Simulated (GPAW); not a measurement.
Entries from a set of simulations; values are calculated unless marked as measured.

## Ballistic transport through CN in line between two Na chains, from relaxation to T(E)

The cell holds 16 atoms: 14 Na, 1 C and 1 N. Cell: a = 9.000 Å, b = 9.000 Å, c = 48.344 Å, α = 90.0°, β = 90.0°, γ = 90.0°. Regions: left lead, 7 atoms (7 Na); channel, 2 atoms (1 C and 1 N); right lead, 7 atoms (7 Na). Vacuum lies along a and b. The structure is stacked along c, and the current runs across the ab planes.

```yaml
method: GPAW LCAO, PAW setups; Landauer transmission from Green's functions with principal layers (ASE), zero bias (and 2 further levels or steps)
program: GPAW 26.7.0
settings_of_one_run: DZP basis, PBE, grid spacing 0.18 Å, smearing width 0.1 eV, energies (-2, 2, 0.025) eV, broadening 0.0001 eV, 1×1×2 SCF mesh, 9 k-points along the leads, period 13.2 Å, temperature 300 K, bias (0.1, 0.2, 0.5, 1, 1.5, 2) V
cost: 7 runs, 28 min in all on 1 thread of Arm Neoverse V1, shared host (the runs of this entry)
notes: The leads kept an estimated spacing and the cell its length, so the junction may be under some tension or compression. The geometry comes from the orbital basis, which tends to overbind, and kept the symmetry of the start, so a structure of lower symmetry may lie lower. The run had no spin polarisation, so a magnetic state, which chains and small molecules with open shells often have, wasn’t tested. The currents use the zero-bias T(E) throughout, which holds only while the bias is small against the distance to the nearest feature.
conductance: 0.00574 G₀
transmission_at_the_fermi_level_mean_of_the_spins: 0.00577
thermopower: 7.79 μV/K
open_channels_of_the_lead_there: 1
```

In the dzp basis the junction conducts 0.00574 G₀ at 300 K, with T = 0.00577 a spin at the Fermi level; no smaller basis tried comes within 10 % of that conductance. Relaxation moved atoms by up to 0.16 Å and took the conductance from 0.00564 to 0.00574 G₀, as a ratio a smaller change than the step from dzp to the minimal basis.

[Logs are printed without paths, hosts, clocks, repeated set-up lines and the standing remarks that a program may print on its own settings, such as how far it seeks lower states.]

[Hosts, paths, dates, database ids (printed as entryN), source tags and the programs' standing remarks are cut or masked in the printed files.]
